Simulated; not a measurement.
## From PBEsol to G0W0: SnGe (honeycomb monolayer)

Wanted: the fundamental gap of SnGe (honeycomb monolayer) with a many-body correction, and what it costs.

Method: PBEsol, then G0W0 on it, plane waves, PAW.

## 1. The starting structure

The cell holds 2 atoms: 1 Sn and 1 Ge. Its edges and angles: a = 4.302 Å, b = 4.302 Å, c = 24.700 Å, α = 90.0°, β = 90.0°, γ = 120.0°. Vacuum lies along c.

The structure was relaxed with PBEsol. The runs that relaxed it are not among those shown. The Coulomb interaction is cut off across the vacuum.

## 2. Bands along the symmetry lines

Levels along a band path, at the cheap level, show where the edges lie and whether the meshes to come will hold them.

This step: DFT, PBEsol, plane waves, PAW; PAW set soft_1.

input.yaml

```yaml
crystal:
  lattice:
    - [4.3015682182, 0.0, 0.0]
    - [-2.1507841091, 3.725267353, 0.0]
    - [0.0, 0.0, 24.7]
  atoms:
    - { symbol: Sn, position: [0.3333333333, 0.6666666667, 0.484847451] }
    - { symbol: Ge, position: [0.6666666667, 0.3333333333, 0.515152549] }
  periodic: [true, true, false]
kpoints:
  mp_grid: { grid: [6, 6, 1] }
  band_path:
    path:
      - [0, 0, 0]
      - [0.5, 0, 0]
      - [0.3333333333333, 0.3333333333333, 0]
      - [0, 0, 0]
    npoints: 10
hamiltonian:
  xc: pbesol
  pseudopotentials: { kind: paw, paw: { folder: soft_1 }, xc_functional: pbe }
scf:
  occupations: { method: fermi_dirac, width: 0.02 }
  n_extra_bands: 4
output:
  eigenvalues: true
  write_density: true
  write_potential: true
  elf: true
  volumetric_format: npy
```

The run is started by

```console
$ dft run input.yaml --threads 8 --pin off --max-ram 17510MiB --backend cpu --events-out ev --progress --plain --runs-dir out
```

Numbers of over 12 decimals in the logs are rounded to 6 here.

Output:

```text
scf.n_extra_bands = 4 over 14 filled bands (N_el = 28.0): the run solves 18 bands
Engine: dft, aarch64-unknown-linux-gnu
Pseudopotentials: kind: paw
Pseudopotential: Sn, paw, valence charge 14, recommended cutoff 420 eV (normal), soft_1/Sn.paw
Pseudopotential: Ge, paw, valence charge 14, recommended cutoff 420 eV (normal), soft_1/Ge.paw
Functional definition: PBEsol
  exchange = pbesol_x
  correlation = pbesol_c
Crystal: 2 atoms, lattice volume = 395.805 Å³
Basis set: ecut = 420 eV, 7673 PW (Γ)
Bands: 18, of which v1, the nominal top of the filled ones, is band 14 counted from 1 (13 counted from 0)
Symmetry: 6 space group operations
Space group: P3m1 (ITA 156), of the structure as read, at distance tolerance 7.3e-5 Å
k-points: 7 of 36 (time reversal used)
Non-local potential: Sn, projectors of the file, l = 0: 2, l = 1: 2, l = 2: 2, l = 3: 1
Non-local potential: Ge, projectors of the file, l = 0: 2, l = 1: 2, l = 2: 3, l = 3: 1
PAW form: soft (Blöchl's): semilocal exchange-correlation on the pseudo side does not see the compensation charge
PAW frozen core: Sn, regenerated for the run's functional, and the local potential with it (the file was generated under x = pbe(κ = 0.804, μ = 0.219515), c = pbe(β = 0.066725))
PAW frozen core: Ge, regenerated for the run's functional, and the local potential with it (the file was generated under x = pbe(κ = 0.804, μ = 0.219515), c = pbe(β = 0.066725))
PAW one-centre angular grid: Sn, 590 points (default); XC on 64 Gauss nodes
PAW one-centre angular grid: Ge, 590 points (default); XC on 64 Gauss nodes
Initial density: superposition of atomic densities (neutral atoms: chi_scale 0, normalization atom)
Initial wavefunctions: pseudopotential atomic-orbital guess
Functional: x = pbesol(κ = 0.804, μ = 0.123457), c = pbesol(β = 0.046)
iter 1 solved again at ethr=2.79e-3 eV; its pass at ethr=3.10e-3 eV (dr2=7.80e-1 eV) is discarded
SCF iter   1: F=—  HF=-10202.365885 eV  |F-HF|=—  |Δ(HF+E_count)|=         —  Δρ=1.06e-2  dr2=7.92e-1  ethr=2.79e-3  ⟨swp⟩=1.0  Hψ=1117  notcnv=0
preconditioner: auto → Resta (q_TF=auto, 1.755 Å⁻¹)  ε∞=1.4  [insulator: Δε(μ)=0.354 eV  Ē_g=8.114 eV  σ=0.020 eV  W_gap=1.00  n_scr=30 (ndim 8)  ℏωp=5.3 eV  f_vac=0.777  D(μ)=0.00/eV (n_scr^D=0)  ε∞_Penn≈1.4  vacuum switching on, ρ_ref=4.8e-3 e/Å³]
SCF iter   2: F=—  HF=-10202.211219 eV  |F-HF|=—  |Δ(HF+E_count)|=   1.55e-1  Δρ=5.62e-3  dr2=3.74e-1  ethr=2.79e-3  ⟨swp⟩=4.1  Hψ=282  notcnv=0
preconditioner: auto → LDOS  [metal: Δε(μ)=0.022 eV  Ē_g=7.881 eV  σ=0.020 eV  W_gap=0.27  n_scr=30 (ndim 8)  ℏωp=5.3 eV  f_vac=0.783  D(μ)=2.58/eV (n_scr^D=8)  β→1.0]
SCF iter   3: F=—  HF=-10202.149654 eV  |F-HF|=—  |Δ(HF+E_count)|=   6.16e-2  Δρ=1.87e-3  dr2=3.51e-2  ethr=1.34e-3  ⟨swp⟩=3.0  Hψ=211  notcnv=0
SCF iter   4: F=—  HF=-10202.149204 eV  |F-HF|=—  |Δ(HF+E_count)|=   4.50e-4  Δρ=4.75e-4  dr2=7.97e-4  ethr=1.25e-4  ⟨swp⟩=5.0  Hψ=309  notcnv=0
SCF iter   5: F=—  HF=-10202.149298 eV  |F-HF|=—  |Δ(HF+E_count)|=   9.43e-5  Δρ=2.36e-4  dr2=2.02e-4  ethr=2.85e-6  ⟨swp⟩=3.1  Hψ=310  notcnv=0
SCF iter   6: F=—  HF=-10202.149163 eV  |F-HF|=—  |Δ(HF+E_count)|=   1.35e-4  Δρ=9.17e-5  dr2=3.91e-5  ethr=7.21e-7  ⟨swp⟩=2.6  Hψ=259  notcnv=0
SCF iter   7: F=—  HF=-10202.149104 eV  |F-HF|=—  |Δ(HF+E_count)|=   5.95e-5  Δρ=1.89e-5  dr2=2.28e-6  ethr=1.40e-7  ⟨swp⟩=2.6  Hψ=247  notcnv=0
SCF iter   8: F=—  HF=-10202.149104 eV  |F-HF|=—  |Δ(HF+E_count)|=   1.16e-7  Δρ=4.86e-6  dr2=1.75e-7  ethr=8.15e-9  ⟨swp⟩=2.7  Hψ=248  notcnv=0
SCF iter   9: F=-10202.149104 eV  HF=-10202.149104 eV  |F-HF|=1.21e-9  |Δ(HF+E_count)|=   4.45e-8  Δρ=9.46e-7  dr2=4.81e-9  ethr=3.57e-10  ⟨swp⟩=7.4  Hψ=515  notcnv=0
SCF 1 converged in 9 iterations: F = -10202.149104 eV  dr2 = 4.81e-9
  greatest PAW one-centre occupation: 0.998 electrons in one spin orbital (limit 2), on the Ge atom at site 1 (counted from 0), in its partial waves of l = 2
NSCF: frozen V_eff on 31 k-points
WARN: The output density's exchange-correlation potential varies sharply where the density is thin. Do not read a vacuum level from v_tot or v_xc, or from such a field of the output density. On a cell that repeats whose density bears no net charge and no dipole along the vacuum's axis use v_es (v_loc + v_h of the components); under efield.dipole_correction with no amplitude use v_es + v_field, which holds any externa [...]
SCF converged after 9 iterations
Free energy (F): -10202.149104 eV
Harris-Foulkes:  -10202.149104 eV  (|F-HF|=1.21e-9)
Internal energy: -10202.148919 eV  (E = F + TS)
E sigma→0 (E₀):  -10202.149011 eV
Entropy (-TS):   -0.000185 eV (-0.093 meV/atom)
Fermi energy:    -4.402130 eV
--- Per-component energies (eV) ---
  E_band       = -614.131461
  E_kinetic    = 259.474601
  E_local      = -27592.190780  (includes V_loc(G=0)·N_el)
  E_nonlocal   = 364.310827
  E_hartree    = 13554.445163
  E_xc         = -194.388648
  E_vxc        = -143.527960  (∫ρ·V_xc dr)
  E_paw        = -6265.946302  (= ΣΔE_a)
  E_vpaw       = -611.086609  (= ΣTr[D̂ρ^β])
  E_aug_tail   = 0.000309  (compensation charges beyond the density's cutoff)
  E_ewald      = 9670.943134
  E_core_change = 1.202777  (= ΣΔE_core)
  E_smearing   = -0.000185  (= −TS)
  E_closure    = 0.000000  (closes the sum)
  Σ components = -10202.149104   (vs F -10202.149104, Δ=0.00e0)
--- Band table (eV; the first three rows and the last of 7) ---
  k-point 0: bands = [... 10 lower, -14.8112, -7.7138, -4.7078, -4.7078, -4.0230, -2.1571, -0.7435, -0.7435]
  k-point 1: bands = [... 10 lower, -14.5394, -8.1461, -6.2083, -5.1978, -2.6422, -2.1067, -0.6544, 0.0925]
  k-point 2: bands = [... 10 lower, -13.7690, -9.9229, -6.0210, -5.8827, -3.1609, -2.4539, 0.0001, 0.9666]
  k-point 6: bands = [... 10 lower, -12.4489, -11.5683, -7.7224, -4.5012, -4.3030, -0.3598, 1.1202, 1.1802]
```

The job ended after 2.4 s (8 threads of Arm Neoverse V2, shared host; peak memory 0.64 GiB).

This step gave:

```
filled bands                    : 14
gap                             : 0.1982 eV
valence top at                  : K
conduction bottom at            : K
least direct gap                : 0.1982 eV
cell height                     : 24.7 Å
thickness between outer atoms   : 0.7485 Å
ionisation potential (top face) : 4.649 eV
electron affinity (top face)    : 4.451 eV
```

The gap is direct, at (0.333, 0.333, 0.000).

Electronic bands along the path, in eV, zero at the top of the highest nominally filled band:

```
  point  band 11  band 12  band 13  band 14  band 15  band 16  band 17  band 18
      Γ   -10.31    -3.21    -0.21    -0.21     0.48     2.34     3.76     3.76
halfway    -9.71    -4.47    -1.78    -1.07     1.71     2.30     4.30     4.96
      M    -8.53    -6.63    -1.65    -0.99     0.75     1.67     5.13     6.05
halfway    -8.33    -6.74    -2.64    -0.57     0.64     3.18     4.70     5.75
      K    -7.95    -7.07    -3.22     0.00     0.20     4.14     5.62     5.68
halfway    -9.51    -4.84    -1.74    -1.60     1.97     3.14     3.72     4.93
      Γ   -10.31    -3.21    -0.21    -0.21     0.48     2.34     3.76     3.76
```

The electronic bands as a text plot (rows in eV, shown from -8.0 to 3.8 only):

```
    3.5 |+++++++                    +             +++++++++++++++
    3.0 |                          +                ++
    2.5 |+++++++++++            +++                   +++++++++++
    2.0 |     ++++  ++++++     +                    +++++++
    1.6 |   ++    ++++    +++++                   ++       ++
    1.1 | ++          ++++++                 +++++           +++
    0.6 |+                  ++++++++++++   ++                   +
    0.1 |                               +++
   -0.4 |*******                   *****   ****            ******
   -0.9 |       ****      *********            ***       **  ***
   -1.4 |   ****    ********                      *******  **
   -1.9 |       ******      ****                    *******
   -2.4 |                       ***            *****
   -2.9 |                          ***       **
   -3.3 |*******                      *******              ******
   -3.8 |       **                                       **
   -4.3 |         **                                  ***
   -4.8 |           **                              **
   -5.3 |                                         **
   -5.8 |             **                       ***
   -6.3 |               ****                 **
   -6.8 |                   ************   **
   -7.3 |                               ***
   -7.8 |                               ***
         Γ                   M           K                      Γ
```

Electrostatic potential energy in the ca plane at fractional y = 0.333, with atoms of Ge within 0.2 Å of it. With pseudopotentials it is smooth inside the atoms' cores, unlike the true potential.

Ten even steps from '0' (-22 eV) to '9' (0 eV), each cell a mean:
```
99999999999999999999876678999999999999999999
99999999999999999999851014899999999999999999
99999999999999999998610000689999999999999999
99999999999999999998500000589999999999999999
99999999999999999998610001689999999999999999
99999999999999999999852115899999999999999999
99999999999999999999877678999999999999999999
99999999999999999998777889999999999999999999
99999999999999999988767789999999999999999999
99999999999999999988767889999999999999999999
99999999999999999998877889999999999999999999
```
Columns run along c (16.0 Å, from fractional 0.18 to 0.82 of the cell; values clipped at the 3rd and 97th percentile), rows up along a (4.3 Å). Atoms in or near the plane, at fractional coordinates: Ge at (0.52, 0.67).

ELF in the ca plane at fractional y = 0.333, with atoms of Ge within 0.2 Å of it. It is the smooth field of the valence electrons, not physical close to the nuclei.

Ten even steps from '0' (0.00) to '9' (0.70), each cell a mean:
```
00000000000000002356788888863100000000000000
00000000000000001245666678986310000000000000
00000000000000001234553347998520000000000000
00000000000000001234543636898520000000000000
00000000000000001235554347997420000000000000
00000000000000001346777678986310000000000000
00000000000000012356788888753100000000000000
00000000000000012466666665321000000000000000
00000000000000013566554432100000000000000000
00000000000000013566555442100000000000000000
00000000000000012466667765421000000000000000
```
Columns run along c (16.0 Å, from fractional 0.18 to 0.82 of the cell), rows up along a (4.3 Å). Atoms in or near the plane, at fractional coordinates: Ge at (0.52, 0.67).

## 3. The quasiparticle correction

G0W0 replaces the xc potential by the self-energy, built once from these orbitals. Only a window of levels is corrected, while the sums run over the empty bands that the input names. This step takes PAW set soft_1 files.

This step: G0W0 on PBEsol, plane waves, PAW; PAW set soft_1.

input.yaml, the sections that differ from step 2:

```yaml
kpoints:
  mp_grid: { grid: [6, 6, 1] }
scf:
  occupations: { method: fixed }
  convergence: { dr2_threshold: 1.0e-10 }
gw:
  n_empty_bands: 767
  ecut_chi: 90.0
  qp_bands: [v2, c2]
  qp_kpoints: band_edges
  screening: { model: contour_deformation }
# crystal, hamiltonian: as in step 2
# output: removed
```

Output:

```text
[...]
Crystal: 2 atoms, lattice volume = 395.805 Å³
Basis set: ecut = 420 eV, 7673 PW (Γ)
Bands: 18, of which v1, the nominal top of the filled ones, is band 14 counted from 1 (13 counted from 0)
Symmetry: 6 space group operations
[...]
k-points: 7 of 36 (time reversal used)
[...]
SCF iter  10: F=-10202.149072 eV  HF=-10202.149072 eV  |F-HF|=1.09e-11  |Δ(HF+E_count)|=  3.91e-10  Δρ=1.33e-7  dr2=7.79e-11  ethr=1.00e-12  ⟨swp⟩=14.9  Hψ=808  notcnv=0
SCF 1 converged in 10 iterations: F = -10202.149072 eV  dr2 = 7.79e-11
[...]
NSCF: frozen V_eff on 7 k-points
G₀W₀ screening: q 1/7
[... further progress lines ...]
SCF converged after 10 iterations
Free energy (F): -10202.149072 eV
[...]
Internal energy: -10202.149072 eV  (E = F + TS)
E sigma→0 (E₀):  -10202.149072 eV
Fermi energy:    -4.500768 eV
[...]
--- Band table (eV; the first three rows and the last of 7) ---
  k-point 0: bands = [... 10 lower, -14.8111, -7.7137, -4.7076, -4.7076, -4.0229, -2.1570, -0.7434, -0.7434]
  k-point 1: bands = [... 10 lower, -14.5392, -8.1460, -6.2082, -5.1977, -2.6420, -2.1066, -0.6543, 0.0922]
  k-point 2: bands = [... 10 lower, -13.7688, -9.9228, -6.0208, -5.8825, -3.1608, -2.4537, 0.0000, 0.9665]
  k-point 6: bands = [... 10 lower, -12.4485, -11.5684, -7.7222, -4.5008, -4.3032, -0.3598, 1.1204, 1.1802]
--- G₀W₀: contour deformation, 8 samples at zero and on the imaginary axis and 2 off it, 36 q-points, 767 empty bands' worth ---
  eigenvalues of the whole cell's RPA ε∞ on this k-mesh (on a slab, of 1 + 4πα/V) = 1.1315, 144.6163, 144.6163; static W/v taken at q = 0 is 0.146685
  bands read: the sum over 781 bands ends inside a degenerate multiplet in 1 slot, whose members it reads at an even weight; the widest, k=0: bands 781 to 782 (counted from 1) at 1/2 each
  gw.qp_kpoints: band_edges: 6 of 7 stored k-points solved, in 1 pass; an edge of the gap read off the rows below is read off those points alone
    valence top: of the k-points left out ik 4 came nearest to being solved in a further pass, in band 14 (counted from 1, as in the quasiparticle table): it holds the edge there only if its correction is more favourable than any solved in that band by at least 1.597 eV; those differ by 0.050 eV
    conduction bottom: of the k-points left out ik 4 came nearest to being solved in a further pass, in band 15 (counted from 1, as in the quasiparticle table): it holds the edge there only if its correction is more favourable than any solved in that band by at least 1.771 eV; those differ by 0.229 eV
  `?` marks the rows in doubt; gw_qp.tsv's column doubts and the gw_qp event give each row's grounds
    ik  band        ε_KS         Σx   Σc(E_QP)       V_xc       Z   E_QP_lin       E_QP  E_QP is
     0    13     -4.7076   -14.8337     0.9173   -13.7427  0.5825    -4.8934    -4.8814  root ?
     0    14     -4.7076   -14.8337     0.9173   -13.7427  0.5825    -4.8934    -4.8814  root ?
     0    15     -4.0229    -9.8812    -3.4103   -13.4357  0.5932    -3.8716    -3.8787  root ?
     0    16     -2.1570    -4.1987    -3.3773    -7.4090  0.5475    -2.3145    -2.3240  root ?
     1    13     -6.2082   -12.7006     1.5288   -11.0147  0.5467    -6.3754    -6.3653  root ?
     1    14     -5.1977   -14.6008     1.1080   -13.3189  0.5710    -5.3842    -5.3716  root ?
     1    15     -2.6420    -8.8210    -3.7319   -12.6306  0.5851    -2.5628    -2.5643  root ?
     1    16     -2.1066    -5.3620    -3.6948    -8.9210  0.5444    -2.2375    -2.2424  root ?
     2    13     -6.0208   -11.9678     1.4015   -10.4465  0.5003    -6.1462    -6.1407  root ?
     2    14     -5.8825   -14.5259     1.4729   -12.8817  0.5500    -6.0660    -6.0539  root ?
     2    15     -3.1608    -7.8043    -3.5297   -11.3311  0.5567    -3.1637    -3.1637  root ?
     2    16     -2.4537    -6.8879    -3.9001   -10.7532  0.5829    -2.4880    -2.4885  root ?
     3    13     -6.1510   -14.5233     1.6197   -12.7340  0.5439    -6.3329    -6.3206  root ?
     3    14     -5.4863   -11.9320     0.7952   -11.0129  0.5467    -5.6157    -5.6102  root ?
     3    15     -3.7551    -7.4635    -3.0286   -10.4180  0.5609    -3.8273    -3.8292  root ?
     3    16     -2.8309    -7.3736    -3.7210   -11.1284  0.5812    -2.7971    -2.7972  root ?
     5    13     -7.0400   -14.0129     1.9856   -11.8876  0.5411    -7.1857    -7.1797  root ?
     5    14     -5.3255   -11.5068     0.6961   -10.6730  0.5425    -5.4704    -5.4632  root ?
     5    15     -3.5536    -7.8652    -3.1069   -10.9030  0.5482    -3.6206    -3.6226  root ?
     5    16     -1.2971    -7.6817    -4.2424   -11.9676  0.5799    -1.2533    -1.2536  root ?
     6    13     -7.7222   -13.8866     2.4474   -11.3481  0.4784    -7.8159    -7.8134  root ?
     6    14     -4.5008   -11.0925    -0.0472   -11.0152  0.5612    -4.6305    -4.6253  root ?
     6    15     -4.3032    -8.3448    -2.4864   -10.7467  0.5675    -4.3855    -4.3877  root ?
     6    16     -0.3598    -3.9166    -3.7486    -7.5417  0.5970    -0.4781    -0.4833  root ?
```

Elapsed: 6.4 min, on 8 threads; peak memory 14 GiB; 50 min of CPU time.

This step gave:

```
bands summed                                 : 781
plane waves in the screening matrix          : 777
q-points in the mesh                         : 36
G0W0 gap on the mesh                         : 0.2376 eV
k of the valence top                         : 0.3333, 0.3333, 0
k of the conduction bottom                   : 0.3333, 0.3333, 0
starting gap on the mesh                     : 0.1975 eV
Z at the valence top                         : 0.5612
Z at the conduction bottom                   : 0.5675
least direct G0W0 gap on the computed points : 0.2376 eV
```

The gap on the mesh goes from 0.20 eV to 0.24 eV, a correction of +0.04 eV. The program marks an edge row as in doubt. Between the two edge states, bare exchange in place of the xc potential would open the gap by 2.48 eV, and correlation takes back 2.44 eV.

(Part 1 of 2 ends here.)

[Paths, hosts, dates, memory and timing lines, banners, echoed tables and standing remarks are left out of the program output.]

[Logs are printed without paths, hosts, clocks, repeated set-up lines and the standing remarks that a program may print on its own settings, such as how far it seeks lower states.]

[Runs of the session that timed out or met a known fault of the program may be left out.]

[Cells called generated may have been cut or substituted from an entry of the Crystallography Open Database or the Materials Project.]

[Hosts, paths, dates, database ids (printed as entryN), source tags and the programs' standing remarks are cut or masked in the printed files.]
